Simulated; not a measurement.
Computed results, one entry a study.

```json
{"subject": "SbW (built on the sites of a database entry of MoP): relaxing the cell for a phonon run", "lattice_ang": [[3.5131, -0.0, -0.0], [-1.7566, 3.0425, 0.0], [-0.0, 0.0, 3.6266]], "atoms": [["W", 0.0, 1.0, 1.0], ["Sb", 0.3333, 0.6667, 0.5]], "method": "DFT PBEsol, scalar-relativistic, plane waves, PAW", "program": "unnamed code", "settings_of_one_run": "cutoff 420 eV, 12×12×10 k-mesh, Methfessel-Paxton occupations, smearing width 0.15 eV", "cost": "3 runs, 28 s in all on 4 threads of Arm Neoverse V1, shared host (the runs of this entry)", "notes": "The structure was built from a prototype and need not be the compound’s stable phase. The runs are without spin polarisation, although the cell has an odd electron count. Spin-orbit coupling is left out, which can matter for the heavy elements here. The starting cell was built on a prototype and not taken from a measurement, so the phase need not exist.", "results": {"space_group_after_relaxation_within_0p01_a": "P-6m2", "lattice_constant_a": "3.513 Å", "lattice_constant_b": "3.513 Å", "lattice_constant_c": "3.627 Å", "volume_per_atom": "19.4 Å³"}}
```

[Logs are printed without paths, hosts, clocks, repeated set-up lines and the standing remarks that a program may print on its own settings, such as how far it seeks lower states.]

[Hosts, paths, dates, database ids (printed as entryN), source tags and the programs' standing remarks are cut or masked in the printed files.]
